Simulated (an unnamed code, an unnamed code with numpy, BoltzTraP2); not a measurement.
# Carriers in Cd2SeS (invented, CuAu-ordered zincblende type), part 2 of 3

Aim: where do the bands of Cd2SeS (invented, CuAu-ordered zincblende type) have their extrema, how heavy are electrons and holes, and what Seebeck coefficient follows?

unnamed code; DFT PBE, scalar-relativistic, plane waves, PAW.

So far, gap on the ground-state mesh (eV): step 2 (a first look on a coarse mesh) 0.828; step 3 (rough relaxation) 0.708; step 4 (relaxation) 0.711; step 5 (tight relaxation) 0.711; step 7 (effective masses) 0.711.

## (8) Boltzmann transport at constant relaxation time

Boltzmann transport with one relaxation time: doping only moves the chemical potential, and τ drops out of the Seebeck and Hall coefficients.

This step: DFT PBE, scalar-relativistic, plane waves, PAW (unnamed code with numpy post-processing).

Numbers from this step:

| Quantity | Value |
| --- | --- |
| hole density-of-states mass at 300 K | 1.83 m_e, all valleys |
| electron density-of-states mass at 300 K | 0.0926 m_e, all valleys; rough where light |
| gap used | 0.7106 eV |

Rigid bands, constant relaxation time; rows that the mesh does not resolve are left out; y agrees with x. Transport, by row:

```
T (K)  doping (cm^-3, + holes)  mu - E_VBM (eV)  S x (uV/K)  S z (uV/K)  sigma/tau x (1/(Ω m s))  sigma/tau z (1/(Ω m s))  kappa_e/tau x (W/(m K s))  kappa_e/tau z (W/(m K s))  S² sigma/tau x (W/(m K² s))  S² sigma/tau z (W/(m K² s))  R_H, B along z (cm³/C)  Lorenz number (1e-8 V²/K²)  conductivity mass (m_e)  minority/majority carriers  mean S with tau ~ 1/DOS (uV/K)
  300                 -3.00e20            1.575       -12.4       -11.4                  2.76e19                  2.80e19                    2.02e14                    2.05e14                       4.23e9                       3.67e9                 -0.0204                        2.44                    0.305                    7.20e-28                             0.5
  300                 -1.00e20            1.248       -21.7       -18.4                  1.33e19                  1.31e19                    9.68e13                    9.49e13                       6.23e9                       4.44e9                 -0.0622                        2.42                    0.213                    6.80e-22                             0.5
  300                  1.00e17           0.1663       788.7       780.9                  3.13e15                  2.78e15                    1.97e10                    1.86e10                       1.95e9                       1.70e9                    41.3                        2.13                    0.935                     5.10e-9                           712.3
  300                  1.00e18           0.1067       590.4       582.8                  3.13e16                  2.78e16                    1.97e11                    1.86e11                      1.09e10                       9.44e9                    4.13                        2.14                    0.935                    5.10e-11                           514.1
  300                  3.00e18            0.078       496.1       488.6                  9.39e16                  8.33e16                    5.90e11                    5.57e11                      2.31e10                      1.99e10                    1.37                        2.14                    0.935                    5.60e-12                             420
  300                  1.00e19            0.046       393.6       386.8                  3.13e17                  2.77e17                    1.97e12                    1.85e12                      4.85e10                      4.14e10                   0.411                        2.14                    0.936                    4.80e-13                           318.3
  300                  3.00e19            0.015       302.3       297.4                  9.41e17                  8.22e17                    5.93e12                    5.53e12                      8.60e10                      7.27e10                   0.136                        2.14                    0.938                    4.90e-14                           229.4
  300                  1.00e20          -0.0244         209       208.5                  3.14e18                  2.69e18                    1.99e13                    1.81e13                      1.37e11                      1.17e11                  0.0412                        2.15                    0.942                    3.20e-15                           144.7
  300                  3.00e20           -0.073       135.1       139.2                  9.42e18                  8.07e18                    6.02e13                    5.29e13                      1.72e11                      1.56e11                  0.0149                        2.15                    0.942                    1.60e-16                            89.8
  300                  1.00e21          -0.1608        71.1        72.1                  3.09e19                  2.77e19                    2.10e14                    1.83e14                      1.56e11                      1.44e11                 0.00508                        2.25                    0.945                    1.60e-18                            45.5
  600                 -3.00e20            1.569         -27       -28.6                  2.74e19                  2.78e19                    3.98e14                    4.05e14                      2.00e10                      2.28e10                 -0.0205                        2.42                    0.307                    4.60e-14                             0.7
  600                 -1.00e20            1.239       -40.9       -41.5                  1.31e19                  1.29e19                    1.87e14                    1.86e14                      2.19e10                      2.22e10                 -0.0628                        2.39                    0.216                    8.10e-11                            -2.5
  600                 -3.00e19           0.9949       -71.3       -70.4                  5.38e18                  5.34e18                    7.29e13                    7.24e13                      2.74e10                      2.64e10                  -0.212                        2.26                    0.158                     3.00e-8                           -16.8
  600                 -1.00e19            0.851      -120.4      -119.3                  2.15e18                  2.16e18                    2.70e13                    2.69e13                      3.12e10                      3.07e10                  -0.638                        2.08                    0.131                     1.50e-6                           -65.4
  600                 -3.00e18           0.7472      -199.3      -198.4                  7.14e17                  7.19e17                    8.27e12                    8.26e12                      2.84e10                      2.83e10                   -2.13                        1.92                    0.118                     3.70e-5                          -140.8
  600                 -1.00e18           0.6767      -285.2      -284.4                  2.47e17                  2.49e17                    2.78e12                    2.77e12                      2.01e10                      2.01e10                   -6.37                        1.87                    0.114                     4.30e-4                          -222.7
  600                 -1.00e17           0.5535      -466.6        -467                  2.64e16                  2.66e16                    5.19e11                    4.90e11                       5.75e9                       5.80e9                   -60.2                        3.21                        -                       0.045                          -411.2
  600                  1.00e17           0.3926       452.4       404.4                  4.44e15                  4.03e15                    1.44e12                    1.39e12                       9.08e8                       6.60e8                   -73.3                        55.1                        -                       0.045                          -642.9
  600                  1.00e18           0.2758       687.6       686.2                  3.12e16                  2.72e16                    5.66e11                    5.13e11                      1.47e10                      1.28e10                    4.28                        3.06                    0.944                     4.90e-4                           190.5
  600                  3.00e18           0.2189       598.8       598.4                  9.32e16                  8.13e16                    1.17e12                    1.01e12                      3.34e10                      2.91e10                     1.5                        2.08                    0.948                     5.50e-5                           468.1
  600                  1.00e19           0.1562         496       495.8                  3.10e17                  2.71e17                    3.69e12                    3.14e12                      7.64e10                      6.65e10                   0.452                        1.97                    0.948                     4.90e-6                           422.6
  600                  3.00e19           0.0979       402.3       402.2                  9.31e17                  8.12e17                    1.10e13                    9.36e12                      1.51e11                      1.31e11                   0.151                        1.96                    0.949                     5.30e-7                           334.9
  600                  1.00e20           0.0306       301.6       301.7                  3.10e18                  2.70e18                    3.69e13                    3.10e13                      2.82e11                      2.46e11                  0.0458                        1.96                     0.95                     4.30e-8                           238.1
  600                  3.00e20          -0.0399       214.3       214.4                  9.27e18                  8.09e18                    1.12e14                    9.26e13                      4.25e11                      3.72e11                  0.0156                        1.98                    0.952                     3.70e-9                           158.5
  600                  1.00e21          -0.1447       130.6         127                  3.04e19                  2.67e19                    3.88e14                    3.13e14                      5.18e11                      4.31e11                 0.00483                        2.07                    0.967                    1.50e-10                            85.4
  900                 -1.00e20            1.224       -61.6       -62.7                  1.28e19                  1.26e19                    2.67e14                    2.67e14                      4.86e10                      4.97e10                 -0.0637                        2.33                    0.221                     5.90e-7                            -6.9
  900                 -3.00e19           0.9736      -104.8        -104                  5.12e18                  5.08e18                    9.90e13                    9.88e13                      5.63e10                      5.49e10                  -0.215                        2.15                    0.166                     5.00e-5                           -36.8
  900                 -1.00e19           0.8184      -166.8      -165.6                  1.99e18                  1.99e18                    3.63e13                    3.61e13                      5.54e10                      5.46e10                  -0.649                        2.02                    0.142                      0.0011                           -98.6
  900                 -3.00e18           0.6955      -250.6      -249.9                  6.56e17                  6.58e17                    1.35e13                    1.31e13                      4.12e10                      4.11e10                   -2.12                        2.27                    0.131                       0.018                          -184.5
  900                 -1.00e18           0.6111        -309      -311.2                  2.60e17                  2.60e17                    1.10e13                    9.98e12                      2.48e10                      2.52e10                   -5.38                        4.56                        -                        0.14                          -265.2
  900                 -1.00e17           0.5415      -282.3      -297.5                  1.21e17                  1.20e17                    1.69e13                    1.48e13                       9.67e9                      1.06e10                   -10.6                        14.9                        -                         0.8                          -339.2
  900                  1.00e17           0.5238      -242.2      -264.3                  1.03e17                  1.01e17                    1.94e13                    1.70e13                       6.02e9                       7.05e9                   -11.8                        20.2                        -                         0.8                            -358
  900                  1.00e18           0.4571       102.4        53.4                  7.33e16                  6.85e16                    2.63e13                    2.40e13                       7.68e8                       1.95e8                   -9.27                        39.6                        -                        0.15                          -426.2
  900                  3.00e18           0.3823       489.5       461.3                  1.07e17                  9.46e16                    1.91e13                    1.82e13                      2.57e10                      2.01e10                  -0.717                        20.2                    0.837                       0.021                          -453.1
  900                  1.00e19           0.2901       536.7       527.9                  3.08e17                  2.66e17                    1.13e13                    9.96e12                      8.87e10                      7.41e10                   0.372                         4.1                     0.96                       0.002                          -138.4
  900                  3.00e19           0.2039       458.4         452                  9.10e17                  7.84e17                    1.77e13                    1.38e13                      1.91e11                      1.60e11                   0.148                         2.1                    0.974                     2.20e-4                           255.2
  900                  1.00e20           0.1068         358       351.6                  3.02e18                  2.60e18                    5.29e13                    3.99e13                      3.88e11                      3.22e11                  0.0453                        1.87                    0.977                     1.90e-5                           278.9
  900                  3.00e20           0.0113       267.4       260.2                  9.03e18                  7.76e18                    1.58e14                    1.17e14                      6.46e11                      5.26e11                  0.0152                        1.86                    0.982                     1.80e-6                           203.8
  900                  1.00e21          -0.1156       175.8       165.2                  2.96e19                  2.52e19                    5.30e14                    3.87e14                      9.14e11                      6.87e11                 0.00448                        1.91                        1                     1.10e-7                           118.8
```

Mean of the diagonal. Seebeck coefficient against p-type doping:

```csv
p-type doping (cm^-3),300 K (μV/K),600 K (μV/K),900 K (μV/K)
1.0e17,786,436,-250
1.0e18,588,687,86
3.0e18,494,599,480
1.0e19,391,496,534
3.0e19,301,402,456
1.0e20,209,302,356
3.0e20,136,214,265
1.0e21,71.5,129,172
```

The density of states has structure finer than the step of the table below, so its rows give means over 0.2 eV, whole bins alone (the curve runs from -1.5 to 2.2 eV). Peaks (eV: height): -1.44: 5.13, -0.76: 4.35, -0.48: 3.94.

The density of states by energy, zero at the valence-band maximum; means over each step:

```csv
energy (eV),density of states (states/eV/cell)
-1.4,4.96
-1.2,4.93
-1.0,4.02
-0.8,3.70
-0.6,3.28
-0.4,2.71
-0.2,1.31
0.0,0.229
0.2,0
0.4,0
0.6,0
0.8,0.00695
1.0,0.0206
1.2,0.0401
1.4,0.0656
1.6,0.0983
1.8,0.142
2.0,0.200
```

The hot, lightly doped rows show conduction by both carriers. Its onset is set by the gap, which a semilocal level does not get right.

Settings: bands on 14×14×10 points, 1378 star functions (5 a point), sums on 81×81×55; no shift of the gap.

The thermal density-of-states mass of electrons, 0.093 mₑ, differs from 0.081 mₑ from the curvature and the valley count: the sum on the mesh is rough for so light a band.

## (9) BoltzTraP2

BoltzTraP2 reads the same dense bands, as an independent check.

This step: DFT PBE, scalar-relativistic, plane waves, PAW; rigid bands, constant relaxation time (BoltzTraP2 26.3.1).

On the command line:

```
btp2 -vv -n 2 interpolate -m 5 -e -0.1 -E 0.1 boltztrap.boltztrap
btp2 -vv -n 2 integrate interpolation.bt2 300:1000:300
```

Run time: 5.2 s. Hardware: 2 threads of Arm Neoverse V1, shared host; peak memory 0.68 GiB.

(Part 2 of 3 ends here.)

[Launcher and loader lines and one remark on files are left out of these logs.]

[Logs are printed without paths, hosts, clocks, repeated set-up lines and the standing remarks that a program may print on its own settings, such as how far it seeks lower states.]

[Hosts, paths, dates, database ids (printed as entryN), source tags and the programs' standing remarks are cut or masked in the printed files.]
